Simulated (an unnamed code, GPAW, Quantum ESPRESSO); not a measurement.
# The valence band of LiPS3 as photoemission sees it, part 2 of 3

What would valence photoemission of LiPS3 look like, and what sets its shape?

unnamed code, Quantum ESPRESSO 7.5 and GPAW 26.7.0; DFT, PBEsol, plane-wave PAW, default files, scalar-relativistic (the session's first sound run).

So far. Step 2 (The base run): At this level the gap is 1.78 eV on the path.

## Step 3: With LDA

This step: DFT, LDA, plane-wave PAW, default files, scalar-relativistic (unnamed code).

The run is repeated with LDA on the same cell, to see how much the levels hang on the functional.

File input.yaml:

```yaml
crystal:
  lattice:
    - [5.5578, -3.5035, 0.0]
    - [5.5578, 3.5035, 0.0]
    - [-3.7957895619, 0.0, 5.3074392707]
  atoms:
    - { symbol: S, position: [0.6808, 0.6808, 0.0615] }
    - { symbol: S, position: [0.3192, 0.3192, 0.9385] }
    - { symbol: S, position: [0.8022, 0.8022, 0.6739] }
    - { symbol: S, position: [0.1978, 0.1978, 0.3261] }
    - { symbol: S, position: [0.7788, 0.2212, 0.5] }
    - { symbol: S, position: [0.2212, 0.7788, 0.5] }
    - { symbol: P, position: [0.8461, 0.8461, 0.4194] }
    - { symbol: P, position: [0.1539, 0.1539, 0.5806] }
    - { symbol: Li, position: [0.2407, 0.7593, 0.0] }
    - { symbol: Li, position: [0.7593, 0.2407, 0.0] }
kpoints:
  mp_grid: { grid: [4, 4, 4] }
  band_path:
    path:
      - [[0.0, 0.0, 0.0], [-0.400156, 0.400156, 0.0]]
      - [[-0.599844, -0.400156, 0.0], [-0.5, -0.5, 0.0], [0.0, 0.0, 0.0], [-0.5, -0.5, 0.5], [-0.748644, -0.251356, 0.5]]
      - [[-0.251356, 0.251356, 0.5], [0.0, 0.0, 0.5], [0.0, 0.0, 0.0]]
      - [[-0.5, 0.0, 0.5], [0.0, 0.0, 0.0], [-0.5, 0.0, 0.0]]
    npoints: 10
scf:
  occupations: { method: fermi_dirac, width: 0.02 }
  n_extra_bands: 24
hamiltonian:
  xc: lda
  pseudopotentials: { kind: paw }
output:
  forces: true
  stress: true
  dos:
    projected: true
    de: 0.05
    e_range: [-36, 12]
    nscf_kmesh: { grid: [8, 8, 8] }
  fatbands: true
```

Started as:

```bash
$ dft run input.yaml --threads 2 --pin off --max-ram 6144MiB --backend cpu --events-out ev --progress --plain --runs-dir out
```

The job ended after 67 s (2 threads of Arm Neoverse V1, shared host; peak memory 0.89 GiB).

Numbers from this step:

| Property | Result |
| --- | --- |
| free energy | -7078.1715 eV |
| Fermi energy | 4.497 eV |
| pressure | -0.8676 GPa |
| gap on the k-mesh | 1.720 eV |
| share of occupied states in no projected shell | 0.0168 of the occupied states in the window |
| gap on the path | 1.720 eV |
| least direct gap on the path | 2.105 eV |

Electronic bands along the path, in eV, zero at the valence-band maximum; v1 is the highest filled band, c1 the lowest empty one:

```csv
point,v4,v3,v2,v1,c1,c2,c3,c4
Γ,-0.83,-0.56,-0.47,0.00,2.12,2.62,3.00,3.78
halfway,-1.13,-1.13,-0.33,-0.18,2.26,2.63,3.27,3.53
C,-1.12,-1.11,-0.78,-0.20,2.50,2.96,3.27,3.88
jump to C2,-1.12,-1.11,-0.78,-0.20,2.50,2.96,3.27,3.88
halfway,-1.24,-1.12,-0.63,-0.24,2.50,3.05,3.26,3.98
Y2,-1.29,-1.13,-0.55,-0.27,2.50,3.09,3.26,4.01
halfway,-0.80,-0.74,-0.53,-0.27,2.05,2.87,2.94,4.11
Γ,-0.83,-0.56,-0.47,0.00,2.12,2.62,3.00,3.78
halfway,-1.26,-0.59,-0.32,-0.15,2.21,2.76,3.07,4.03
M2,-0.82,-0.73,-0.73,-0.48,2.48,2.76,3.47,3.75
halfway,-0.94,-0.84,-0.69,-0.59,2.42,2.73,3.32,4.04
D,-1.19,-0.93,-0.76,-0.69,2.22,2.48,3.16,4.29
jump to D2,-1.19,-0.93,-0.76,-0.69,2.22,2.48,3.16,4.29
halfway,-0.89,-0.89,-0.80,-0.64,1.90,2.39,2.93,4.28
A,-0.80,-0.74,-0.74,-0.66,1.72,2.55,2.70,3.95
halfway,-0.81,-0.63,-0.43,-0.42,1.85,2.72,2.76,3.73
Γ,-0.83,-0.56,-0.47,0.00,2.12,2.62,3.00,3.78
jump to L2,-0.95,-0.75,-0.65,-0.35,2.10,3.05,3.07,4.23
halfway,-0.99,-0.74,-0.37,-0.23,2.08,2.81,3.07,3.81
Γ,-0.83,-0.56,-0.47,0.00,2.12,2.62,3.00,3.78
halfway,-1.14,-0.70,-0.40,-0.26,2.03,2.74,3.09,3.73
V2,-1.08,-0.72,-0.68,-0.49,1.92,2.87,3.15,3.70
```

Of the projections kept (S s, S p, P s, P p, Li s, not projected), the largest for each band there; the rest of the weight can lie on other orbitals:

```csv
point,v4,v3,v2,v1,c1,c2,c3,c4
Γ,S p 0.94,S p 0.94,S p 0.94,S p 0.99,S p 0.56,P p 0.47,S p 0.41,S p 0.33
C,S p 0.96,S p 0.93,S p 0.96,S p 0.98,S p 0.58,P p 0.41,S p 0.44,P p 0.35
C2,S p 0.96,S p 0.93,S p 0.96,S p 0.98,S p 0.58,P p 0.41,S p 0.44,P p 0.35
Y2,S p 0.97,S p 0.95,S p 0.97,S p 0.98,S p 0.58,P p 0.40,S p 0.43,P p 0.34
Γ,S p 0.94,S p 0.94,S p 0.94,S p 0.99,S p 0.56,P p 0.47,S p 0.41,S p 0.33
M2,S p 0.94,S p 0.97,S p 0.95,S p 0.97,S p 0.54,S p 0.49,P p 0.45,P p 0.33
```

The DOS has structure finer than the step of the table below, so its rows give means over 1 eV, whole bins alone (the curve runs from -17.7 to 9.48 eV). Peaks (eV: height): total -14.5: 11.7, -12.9: 12.4, -12.7: 12.2, -12.2: 22.4; S 3p -2.4: 9.30, -1.3: 8.82, -0.9: 9.06, -0.4: 9.19; S 3s -14.5: 4.75, -12.9: 9.44, -12.7: 8.60, -12.2: 16.4; P 3p -12.2: 5.21, -6.0: 3.10, -4.3: 2.77, 4.3: 2.81; P 3s -16.1: 4.22, -14.5: 4.43, -8.7: 1.72, 3.1: 1.16.

* holds the states left over by the projection beside any projected weight of its own. Table of DOS by E, zero at the valence-band maximum; means over each step; values in states/eV/cell:

```csv
E (eV),total,S 3p,S 3s,P 3p,P 3s,Li 2p*,Li 2s
-17,0,0,0,0,0,0,0
-16,2.00,0.263,0.832,0.0764,0.751,0,0.0658
-15,1.06,0.150,0.431,0.0445,0.400,0,0.0289
-14,0.937,0.131,0.384,0.0376,0.360,0,0.0171
-13,4.03,0.0745,2.97,0.865,0.0507,0,0.0475
-12,3.97,0.0774,2.86,0.919,0.00301,0,0.0749
-11,0,0,0,0,0,0,0
-10,0,0,0,0,0,0,0
-9,1.91,0.503,0.779,0.132,0.451,0.0162,0.0346
-8,0.462,0.156,0.181,0.00909,0.0861,0.00367,0.0255
-7,1.62,0.540,0.746,0.0159,0.263,0.0174,0.0411
-6,2.81,1.51,0.147,1.09,0.0136,0.0445,0.00608
-5,4.34,2.54,0.601,1.06,0.0239,0.0659,0.0483
-4,3.43,2.06,0.349,0.890,0.00218,0.0570,0.0701
-3,3.75,2.94,0.206,0.397,0.00498,0.0804,0.130
-2,7.38,6.71,0.121,0.119,0.0183,0.268,0.134
-1,8.16,7.73,0.0580,0.0824,0.0168,0.222,0.0548
0,2.13,2.05,0.0153,0.0165,0.00679,0.0330,0.00586
1,0,0,0,0,0,0,0
2,2.04,1.04,0.0280,0.383,0.388,0.181,0.0142
3,3.97,1.58,0.190,0.884,0.554,0.678,0.0789
4,4.29,1.43,0.179,1.42,0.117,0.988,0.159
5,5.43,1.41,0.306,1.36,0.151,1.89,0.309
6,5.71,0.746,0.150,0.554,0.0645,3.55,0.645
7,7.16,0.574,0.108,0.265,0.0727,5.37,0.765
8,6.25,0.354,0.0558,0.146,0.0256,5.13,0.545
```

This run's widths, added to any smearing of the DOS itself: Gaussian 0.15 eV, Lorentzian 0.05 eV plus 0.08 an eV of depth. The intensity by binding energy, zero at the valence-band maximum; values in % of the maximum within 13 eV:

```csv
binding energy (eV),21.2 eV,150 eV,1486.7 eV,2150 eV,9251.7 eV
-1,1.28,1.48,1.40,1.16,0.679
0,9.39,9.60,7.39,5.65,2.11
1,95.7,95.8,70.6,52.9,16.9
2,75.4,76.2,58.0,44.1,16.0
3,33.8,36.2,30.0,23.8,11.1
4,21.3,26.7,25.6,21.4,13.0
5,31.8,42.1,43.4,37.2,24.7
6,23.7,31.2,27.9,22.9,13.0
7,8.16,17.0,30.5,29.3,26.6
8,4.68,11.2,21.6,20.9,19.5
9,4.77,13.5,27.5,26.9,25.4
10,0.999,4.59,9.83,9.67,9.34
11,0.501,7.24,16.8,16.8,16.6
12,-,30.0,72.2,72.2,72.1
13,-,31.6,76.7,76.7,76.8
14,-,13.7,32.8,32.7,32.3
15,-,11.3,27.0,26.9,26.4
16,-,11.6,28.0,27.9,27.3
17,-,5.22,12.5,12.4,12.2
```

Spectra as before, but with a recipe of its own (widths, and in some runs the light), which changes peak heights and what is resolved: Gaussian 0.15 eV, Lorentzian 0.05 eV plus 0.08 times the binding energy, unpolarised light, analyser at 54.7°, Fermi edge at 300 K; some photon energies differ too.

Side by side:

```csv
quantity,this run,base run,difference
gap on the path (eV),1.7199,1.7839,-0.0640
least direct gap on the path (eV),2.1048,2.1676,-0.0628
gap on the k-mesh (eV),1.7199,1.7839,-0.0640
```

One result that differs is the gap on the path, 1.72 eV against 1.78 eV.

At this level the gap is 1.72 eV on the path.

## Step 4: Quantum ESPRESSO: self-consistent run

This step: DFT, PBEsol, plane waves, ultrasoft GBRV pseudopotentials, scalar-relativistic (Quantum ESPRESSO 7.5).

The main run's cell is run in Quantum ESPRESSO, with other potentials, to see which digits hang on the program.

File scf.in:

```
&control
  calculation = 'scf'
  prefix = 'pes'
  outdir = './tmp'
  pseudo_dir = './pp'
  tprnfor = .true.
  tstress = .true.
/
&system
  ibrav = 0
  nat = 10
  ntyp = 3
  ecutwfc = 40.0
  ecutrho = 200.0
  occupations = 'smearing'
  nbnd = 50
  smearing = 'fd'
  degauss = 0.00147
/
&electrons
  conv_thr = 1e-08
  mixing_beta = 0.5
  electron_maxstep = 120
/
ATOMIC_SPECIES
S 32.0600 s_pbesol_v1.4.uspp.F.UPF
P 30.9738 p_pbesol_v1.5.uspp.F.UPF
Li 6.9400 li_pbesol_v1.4.uspp.F.UPF
CELL_PARAMETERS angstrom
 5.557800000 -3.503500000 0.000000000
 5.557800000 3.503500000 0.000000000
 -3.795789562 0.000000000 5.307439271
ATOMIC_POSITIONS crystal
S 0.680800000 0.680800000 0.061500000
S 0.319200000 0.319200000 0.938500000
S 0.802200000 0.802200000 0.673900000
S 0.197800000 0.197800000 0.326100000
S 0.778800000 0.221200000 0.500000000
S 0.221200000 0.778800000 0.500000000
P 0.846100000 0.846100000 0.419400000
P 0.153900000 0.153900000 0.580600000
Li 0.240700000 0.759300000 0.000000000
Li 0.759300000 0.240700000 0.000000000
K_POINTS automatic
4 4 4 0 0 0
```

Started as:

```bash
$ OMP_NUM_THREADS=1 mpirun -n 2 pw.x -nk 2 -in scf.in > scf.out
```

Numbers from this step:

```yaml
free_energy: -2778.1869 eV
fermi_energy: 4.478 eV
pressure: 0.791 GPa
gap_on_the_k_mesh: 1.788 eV
```

At this level the gap is 1.79 eV on the k-mesh of the self-consistent run, which can miss the band edges.

## Step 5: Quantum ESPRESSO: denser mesh

The levels for the density of states are solved on the fixed potential, without another SCF cycle.

nscf.in, as its differences from scf.in of step 4:

```diff
@@ -1,3 +1,3 @@
 &control
-  calculation = 'scf'
+  calculation = 'nscf'
   prefix = 'pes'
@@ -5,4 +5,3 @@
   pseudo_dir = './pp'
-  tprnfor = .true.
-  tstress = .true.
+  verbosity = 'high'
 /
@@ -23,2 +22,3 @@
   electron_maxstep = 120
+  diago_full_acc = .true.
 /
@@ -44,2 +44,2 @@
 K_POINTS automatic
-4 4 4 0 0 0
+6 6 8 0 0 0
```

Started as:

```bash
$ OMP_NUM_THREADS=1 mpirun -n 2 pw.x -nk 2 -in nscf.in > nscf.out
```

Numbers from this step:

- Fermi energy: 4.477 eV

## Step 6: Projected DOS and spectra

projwfc.x splits the states by atom and shell, which the spectra need, since each shell has its own cross section.

File projwfc.in:

```
&projwfc
  prefix = 'pes'
  outdir = './tmp'
  filpdos = 'pes'
  ngauss = 0
  degauss = 0.00735
  DeltaE = 0.05
  Emin = -31.52
  Emax = 16.48
/
```

Started as:

```bash
$ OMP_NUM_THREADS=1 mpirun -n 2 projwfc.x -nk 2 -in projwfc.in > projwfc.out
```

This step gave:

- gap from the DOS mesh: 1.788 eV
- share of occupied states in no projected shell: 0.013 of the occupied states in the window

Maxima picked by a test of local sharpness, so broad peaks and shoulders can be missing; peaks within 0.45 eV of a curve's cut are left out. Valence peaks, by row:

```csv
photon energy (eV),binding energy (eV),height (% of the maximum within 13 eV),main shell,its share (%)
21.2,8.673,9.674,S 3p,84.21
21.2,7.273,10.85,S 3p,91.31
21.2,5.973,26.91,S 3p,77.9
21.2,5.173,33.39,S 3p,84.36
21.2,4.423,48.79,S 3p,84.2
21.2,3.373,29.71,S 3p,87.46
21.2,2.223,78.39,S 3p,97.62
21.2,0.7729,100,S 3p,99.15
60,16.17,22.06,S 3s,44.93
60,14.52,24.63,S 3s,45.27
60,12.37,65.87,S 3s,75.83
60,8.673,29.76,S 3s,41.61
60,7.273,27.8,S 3s,43.88
60,5.973,37.47,S 3p,54.98
60,5.173,47.81,S 3p,57.89
60,4.423,64.39,S 3p,62.7
60,3.373,38.55,S 3p,66.24
60,2.223,79.86,S 3p,94.14
60,0.7729,100,S 3p,97.42
1487,16.17,33.22,S 3s,55.93
1487,14.52,36.85,S 3s,56.7
1487,12.42,100,S 3s,93.55
1487,8.673,39.45,S 3s,58.82
1487,7.273,35.89,S 3s,63.71
1487,5.223,33.31,S 3p,42.74
1487,4.423,38.6,S 3p,54.1
1487,3.423,24.41,S 3p,53.38
1487,2.223,43.83,S 3p,88.73
1487,0.7729,53.16,S 3p,94.78
5950,16.17,32.55,S 3s,59.49
5950,14.52,36.05,S 3s,60.42
5950,12.42,100,S 3s,97.51
5950,8.673,36.88,S 3s,65.57
5950,7.273,33.03,S 3s,72.16
5950,5.223,20.92,S 3s,70.8
5950,4.373,20.08,S 3s,59.66
5950,3.423,13.44,S 3s,63.8
5950,2.223,16.31,S 3p,71.39
5950,0.7729,17.67,S 3p,85.37
```

Spectra as before, but with a recipe of its own (widths, and in some runs the light), which changes peak heights and what is resolved: Gaussian 0.35 eV, Lorentzian 0.05 eV plus 0.03 times the binding energy, unpolarised light, analyser at 54.7°, Fermi edge at 300 K; some photon energies differ too.

## Step 7: Quantum ESPRESSO: bands

bands.in, as its differences from nscf.in of step 5:

```diff
@@ -1,3 +1,3 @@
 &control
-  calculation = 'nscf'
+  calculation = 'bands'
   prefix = 'pes'
@@ -43,3 +43,12 @@
 Li 0.759300000 0.240700000 0.000000000
-K_POINTS automatic
-6 6 8 0 0 0
+K_POINTS crystal
+94
+ 0.00000000 0.00000000 0.00000000 1
+ -0.04001560 0.04001560 0.00000000 1
+ -0.08003120 0.08003120 0.00000000 1
+ -0.12004680 0.12004680 0.00000000 1
+ -0.16006240 0.16006240 0.00000000 1
+ -0.20007800 0.20007800 0.00000000 1
+ ! [... 86 more points ...]
+ -0.45000000 0.00000000 0.00000000 1
+ -0.50000000 0.00000000 0.00000000 1
```

Started as:

```bash
$ OMP_NUM_THREADS=1 mpirun -n 2 pw.x -nk 2 -in bands.in > bands.out
```

The run was cut off at its time limit.

## Step 8: The same cell in GPAW

This step: DFT, PBEsol, PAW datasets of GPAW, plane waves, scalar-relativistic (GPAW 26.7.0).

GPAW, with its own PAW datasets and plane waves, is a further check on the main run's cell.

File run.py:

```python
import json
import numpy as np
from ase import Atoms
from ase.parallel import paropen
from gpaw import GPAW, PW, FermiDirac, Mixer, MixerDif, setup_paths

setup_paths.insert(0, '.')
atoms = Atoms(['S', 'S', 'S', 'S', 'S', 'S', 'P', 'P', 'Li', 'Li'],
              cell=[[5.5578, -3.5035, 0.0], [5.5578, 3.5035, 0.0], [-3.79579, 0.0, 5.307439]],
              scaled_positions=[[0.6808, 0.6808, 0.0615], [0.3192, 0.3192, 0.9385], [0.8022, 0.8022, 0.6739], [0.1978, 0.1978, 0.3261], [0.7788, 0.2212, 0.5], [0.2212, 0.7788, 0.5], [0.8461, 0.8461, 0.4194], [0.1539, 0.1539, 0.5806], [0.2407, 0.7593, 0.0], [0.7593, 0.2407, 0.0]],
              pbc=(True, True, True))
params = dict(mode=PW(500),
              xc='PBEsol',
              kpts={'size': (4, 4, 4), 'gamma': True},
              occupations=FermiDirac(0.02),
              nbands=-24,
              maxiter=200,
              txt='gs.txt')
atoms.calc = calc = GPAW(**params)
atoms.get_potential_energy()
ef = calc.get_fermi_level()
nk, ns = len(calc.get_ibz_k_points()), calc.get_number_of_spins()
out = dict(free=atoms.get_potential_energy(force_consistent=True), ef=ef, nel=calc.get_number_of_electrons(), cell=atoms.cell[:], frac=atoms.get_scaled_positions(wrap=False),
           eig=[[calc.get_eigenvalues(k, s) for k in range(nk)] for s in range(ns)], forces=atoms.get_forces(apply_constraint=False))
dense = calc.fixed_density(kpts={'size': (6, 6, 6), 'gamma': True}, txt='dos.txt')
out['eig_dense'] = [[dense.get_eigenvalues(k, s) for k in range(len(dense.get_ibz_k_points()))] for s in range(ns)]
dos = dense.dos(shift_fermi_level=False)
e = ef + np.arange(-36, 12, 0.05)
out['e'], out['dos'] = e - ef, dos.raw_dos(e, width=0.1)
kpts = [[0.0, 0.0, 0.0], [-0.040016, 0.040016, 0.0], [-0.080031, 0.080031, 0.0], [-0.120047, 0.120047, 0.0], ..., [-0.5, 0.0, 0.0]]  # list cut here
bands = calc.fixed_density(kpts=kpts, symmetry='off', txt='bands.txt', convergence={'bands': -6})
out['band_e'] = [[bands.get_eigenvalues(k, s) for k in range(len(kpts))] for s in range(ns)]
with paropen('out.json', 'w') as f:
    json.dump(out, f, default=lambda a: a.tolist())
```

Started as:

```bash
$ gpaw-setup -f PBEsol S > setup.log
$ gpaw-setup -f PBEsol P > setup.log
$ gpaw-setup -f PBEsol Li > setup.log
$ OMP_NUM_THREADS=1 mpirun -n 2 gpaw python run.py > run.log
```

Numbers from this step:

```
free energy                  : -47.31 eV
Fermi energy                 : 4.422 eV
gap on the path              : 1.783 eV
least direct gap on the path : 2.167 eV
gap from the DOS mesh        : 1.783 eV
```

(Part 2 of 3 ends here.)

[Logs are printed without paths, hosts, clocks, repeated set-up lines and the standing remarks that a program may print on its own settings, such as how far it seeks lower states.]

[Hosts, paths, dates, database ids (printed as entryN), source tags and the programs' standing remarks are cut or masked in the printed files.]

[Maps of the electrostatic potential energy from the unnamed code leave out the sawtooth potential of an applied field or a dipole correction, so their vacuum need not be flat; work functions include it.]

[Peak lists hold at most the 14 tallest peaks of each spectrum; further lines can be left out.]
